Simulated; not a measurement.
# N on W(100): change of the work function, part 3 of 3

Aim: the work function of W(100) at several coverages of N (hollow site), and the dipole that each adsorbate carries.

Plane-wave DFT, PBE, built-in PAW (the session's first sound run).

So far, work function, upper face (eV): step 2 (the clean slab, PBE) 4.14; step 5 (the covered slab, k-mesh 5×5×1, coverage 0.5 ML, PBE) 3.44; step 6 (the covered slab, k-mesh 10×10×1, coverage 1 ML, PBE) 3.55; step 8 (the 0.25 ML cell at another level of theory, cutoff 420 eV, functional RPBE) 3.88; step 9 (the 0.25 ML cell at another level of theory, cutoff 420 eV, functional LDA) 4.37.

## 10. The 0.25 ML cell at another level of theory, cutoff 420 eV, functional revpbe

This step: plane-wave DFT, revPBE, built-in PAW.

The geometry is kept and the functional is revPBE.

File input.yaml:

```yaml
crystal:
  lattice:
    - [6.32, 0.0, 0.0]
    - [0.0, 6.32, 0.0]
    - [0.0, 0.0, 24.886267364]
  atoms:
    - { symbol: W, position: [0.0, 0.0, 0.3616452346] }
    - { symbol: W, position: [0.25, 0.25, 0.4251340647] }
    - { symbol: W, position: [-0.0029577032, -0.0029577032, 0.4888534736] }
    - { symbol: W, position: [0.25, 0.25, 0.5486953812] }
    - { symbol: W, position: [0.0118960875, 0.0118960875, 0.6140738824] }
    - { symbol: W, position: [0.0, 0.5, 0.3616452346] }
    - { symbol: W, position: [0.25, 0.75, 0.4251340647] }
    - { symbol: W, position: [-0.0029577032, 0.5029577032, 0.4888534736] }
    - { symbol: W, position: [0.25, 0.75, 0.5553374259] }
    - { symbol: W, position: [0.0118960875, 0.4881039125, 0.6140738824] }
    - { symbol: W, position: [0.5, 0.0, 0.3616452346] }
    - { symbol: W, position: [0.75, 0.25, 0.4251340647] }
    - { symbol: W, position: [0.5029577032, -0.0029577032, 0.4888534736] }
    - { symbol: W, position: [0.75, 0.25, 0.5553374259] }
    - { symbol: W, position: [0.4881039125, 0.0118960875, 0.6140738824] }
    - { symbol: W, position: [0.5, 0.5, 0.3616452346] }
    - { symbol: W, position: [0.75, 0.75, 0.4251340647] }
    - { symbol: W, position: [0.5029577032, 0.5029577032, 0.4888534736] }
    - { symbol: W, position: [0.75, 0.75, 0.5560382002] }
    - { symbol: W, position: [0.4881039125, 0.4881039125, 0.6140738824] }
    - { symbol: "N", position: [0.25, 0.25, 0.6360637442] }
kpoints:
  mp_grid: { grid: [5, 5, 1] }
hamiltonian:
  xc: revpbe
scf:
  occupations: { method: fermi_dirac, width: 0.1 }
  convergence: { dr2_threshold: 1.0e-08 }
efield:
  axis: 3
  dipole_correction: true
  ramp_position: 0.97
  ramp_width: 0.06
output:
  write_potential: true
  write_density: true
  volumetric_format: npy
```

Run with:

```
$ dft run input.yaml --threads 4 --pin off --max-ram 12288MiB --backend cpu --events-out ev --progress --plain --runs-dir out
```

Wall time 70 s (4 threads of Arm Neoverse V1, shared host); peak memory 3.5 GiB; 4.6 min of CPU time.

The work function comes to 3.90 eV, -0.14 eV from the first level.

## 11. The 0.25 ML cell at another level of theory, cutoff 1320 eV, functional PBE

This step: plane-wave DFT, PBE, JTH PAW.

The geometry is kept and the functional is PBE; other changes against the main runs: JTH PAW files and cutoff 420 → 1320.

input.yaml: that of step 10 with these lines changed.

```diff
@@ -30,3 +30,4 @@
 hamiltonian:
-  xc: revpbe
+  xc: pbe
+  pseudopotentials: { kind: paw, source: jth }
 scf:
```

Elapsed: 7.4 min, on 4 threads; peak memory 10 GiB.

The work function comes to 4.04 eV, +0.00 eV from the first level.

## 12. The series together

Times are for 4 threads of Arm Neoverse V1, shared host. The runs compared:

```
no.  functional  work function, upper face (eV)  dipole along the normal (e·Å)     time  memory (GiB)
  1        rpbe                           3.881                        0.04746     72 s           3.5
  2         lda                           4.372                        0.03650     68 s           3.4
  3      revpbe                           3.898                        0.04825     70 s           3.5
  4         pbe                           4.043                        0.04625  7.4 min            10
```

## 13. Varying the input

This step: plane-wave DFT, PBE, built-in PAW.

System of this step: W5N (N/W(100)). The cell holds 6 atoms: 5 W and 1 N. Its edges and angles: a = 3.160 Å, b = 3.160 Å, c = 24.886 Å, α = 90.0°, β = 90.0°, γ = 90.0°. Vacuum lies along c.

A run with a changed input: it repeats the earlier run at 1 ML with basis.ecutrho_ratio to 9, scf.mixing.algorithm to msr1, scf.mixing.beta to 0.7 and scf.mixing.ndim to 16.

File input.yaml:

```yaml
crystal:
  lattice:
    - [3.16, 0.0, 0.0]
    - [0.0, 3.16, 0.0]
    - [0.0, 0.0, 24.886267364]
  atoms:
    - { symbol: W, position: [0.0, 0.0, 0.3616452346] }
    - { symbol: W, position: [0.5, 0.5, 0.4251340647] }
    - { symbol: W, position: [0.0, 0.0, 0.488499913] }
    - { symbol: W, position: [0.5, 0.5, 0.554531112] }
    - { symbol: W, position: [0.0, 0.0, 0.6118188984] }
    - { symbol: "N", position: [0.5, 0.5, 0.6383547654] }
kpoints:
  mp_grid: { grid: [10, 10, 1] }
hamiltonian:
  xc: pbe
scf:
  occupations: { method: fermi_dirac, width: 0.1 }
  convergence: { dr2_threshold: 1.0e-08 }
  mixing: { algorithm: msr1, beta: 0.7, ndim: 16 }
efield:
  axis: 3
  dipole_correction: true
  ramp_position: 0.97
  ramp_width: 0.06
relax:
  f_tol: 0.02
  max_steps: 60
  constraints: [{ sites: [0, 1] }]
output:
  bader: true
  write_potential: true
  write_density: true
  volumetric_format: npy
basis:
  ecutrho_ratio: 9
```

It took 68 s on 4 threads; peak memory 0.77 GiB.

Step by step:

```
step  energy less that of the first step (eV)  largest force component (eV/Å)
   1                                   0.0000                          4.2947
   2                                  -0.5815                          1.0581
   3                                  -0.6118                          0.4246
   4                                  -0.6285                          0.1035
   5                                  -0.6294                          0.0294
   6                                  -0.6294                          0.0064
```

Forces are held to the 8 operations that the run works with; a distortion that breaks them can't arise in this run.

The atoms that moved most (Å):

```
atom     dx     dy      dz  length
  W5  0.000  0.000   0.303   0.303
  W4  0.000  0.000  -0.040   0.040
  W3  0.000  0.000   0.031   0.031
  N6  0.000  0.000  -0.022   0.022
```

Final coordinates:

```cif
data_structure
_symmetry_space_group_name_H-M 'P 1'
_symmetry_Int_Tables_number 1
_cell_length_a 3.1600
_cell_length_b 3.1600
_cell_length_c 24.8863
_cell_angle_alpha 90.000
_cell_angle_beta 90.000
_cell_angle_gamma 90.000
_cell_volume 248.50
loop_
_atom_site_label
_atom_site_type_symbol
_atom_site_fract_x
_atom_site_fract_y
_atom_site_fract_z
_atom_site_occupancy
W1 W 0.00000 0.00000 0.36165 1
W2 W 0.50000 0.50000 0.42513 1
W3 W 0.00000 0.00000 0.48976 1
W4 W 0.50000 0.50000 0.55293 1
W5 W 0.00000 0.00000 0.62399 1
N6 N 0.50000 0.50000 0.63746 1
```

Numbers from this step:

| Property | Result |
| --- | --- |
| energy at zero smearing | -52304.5420 eV |
| work function, upper face | 3.554 eV |
| work function, lower face | 4.194 eV |
| dipole along the normal | 0.03533 e·Å |
| step between the vacuum levels | -0.6401 eV |

```
                      quantity  this run  earlier run  difference
work function, upper face (eV)     3.554        3.554     -3.8e-5
work function, lower face (eV)     4.194        4.194      6.1e-5
 dipole along the normal (e·Å)   0.03533      0.03532      5.3e-6
```

Nothing in the table moves by 0.01 in its unit (for the dipole 0.5 % and 5e-5 e·Å).

## 14. A changed input

System of this step: W(100). The cell holds 5 atoms: 5 W. Its edges and angles: a = 3.160 Å, b = 3.160 Å, c = 24.320 Å, α = 90.0°, β = 90.0°, γ = 90.0°. Vacuum lies along c.

Another changed input: it repeats the earlier run at 0 ML with scf.eigensolver.kind to davidson, basis.precision to f64, scf.occupations.method from fermi_dirac to cold and scf.occupations.width from 0.1 to 0.025.

input.yaml, the sections that differ from step 13:

```yaml
crystal:
  lattice:
    - [3.16, 0.0, 0.0]
    - [0.0, 3.16, 0.0]
    - [0.0, 0.0, 24.32]
  atoms:
    - { symbol: W, position: [0.0, 0.0, 0.3700657895] }
    - { symbol: W, position: [0.5, 0.5, 0.4350328947] }
    - { symbol: W, position: [0.0, 0.0, 0.5] }
    - { symbol: W, position: [0.5, 0.5, 0.5649671053] }
    - { symbol: W, position: [0.0, 0.0, 0.6299342105] }
scf:
  occupations: { method: cold, width: 0.025 }
  convergence: { dr2_threshold: 1.0e-08 }
  eigensolver: { kind: davidson }
output:
  write_potential: true
  write_density: true
  volumetric_format: npy
basis:
  precision: f64
# kpoints, hamiltonian, efield, relax: as in step 13
```

The job ended after 42 s (4 threads; peak memory 0.59 GiB; 2.7 min of CPU time).

The steps of the relaxation:

```
step  energy less that of the first step (eV)  largest force component (eV/Å)
   1                                   0.0000                          1.6451
   2                                   0.1944                          2.8892
   3                                  -0.1285                          0.0772
   4                                  -0.1288                          0.0194
```

Relaxation step 2 was tried and not accepted.

Forces are held to the 8 operations that the run works with; a distortion that breaks them can't arise in this run.

The atoms that moved most (Å):

```
atom     dx     dy      dz  length
  W5  0.000  0.000  -0.102   0.102
  W4  0.000  0.000   0.060   0.060
```

Final coordinates:

```
W
1.0
     3.16000    0.00000    0.00000
     0.00000    3.16000    0.00000
     0.00000    0.00000   24.32000
W
5
Direct
  0.00000 0.00000 0.37007
  0.50000 0.50000 0.43503
  0.00000 0.00000 0.49980
  0.50000 0.50000 0.56742
  0.00000 0.00000 0.62575
```

This step gave:

```yaml
energy_at_zero_smearing: -51918.9288 eV
work_function_upper_face: 4.136 eV
work_function_lower_face: 4.300 eV
dipole_along_the_normal: 0.009010 e·Å
step_between_the_vacuum_levels: -0.1633 eV
```

```
                      quantity  this run  earlier run  difference
work function, upper face (eV)     4.136        4.140     -0.0039
work function, lower face (eV)     4.300        4.249       0.050
 dipole along the normal (e·Å)  0.009010     0.006030      0.0030
```

What moves beyond 0.01 in its unit (for the dipole 0.5 % and 5e-5 e·Å): dipole along the normal (+0.00298 e·Å) and work function, lower face (+0.0502 eV).

## 15. Outcome

```json
{
 "work function of the clean face": "4.14 eV",
 "work function at 0.11 ML": "4.13 eV",
 "work function at 0.25 ML": "4.04 eV",
 "work function at 0.5 ML": "3.44 eV",
 "work function at 1 ML": "3.55 eV",
 "dipole per adsorbate at 0.11 ML, positive end outwards": "0.01 D"
}
```

In words: At the lowest coverage N changes the work function of W(100) by under 0.15 eV, within the error of so thin a slab; the largest change, -0.71 eV, comes at higher coverage. The work function passes a minimum near 0.5 ML among the coverages run and rises again. The slab has 5 layers, at the tabulated experimental lattice constant, one starting site was run, and quantum-size effects of a slab this thin can reach one or two tenths of an eV.

[Logs are printed without paths, hosts, clocks, repeated set-up lines and the standing remarks that a program may print on its own settings, such as how far it seeks lower states.]

[Hosts, paths, dates, database ids (printed as entryN), source tags and the programs' standing remarks are cut or masked in the printed files.]

[Maps of the electrostatic potential energy from the program leave out the sawtooth potential of an applied field or a dipole correction, so their vacuum need not be flat; planar profiles and work functions include it.]
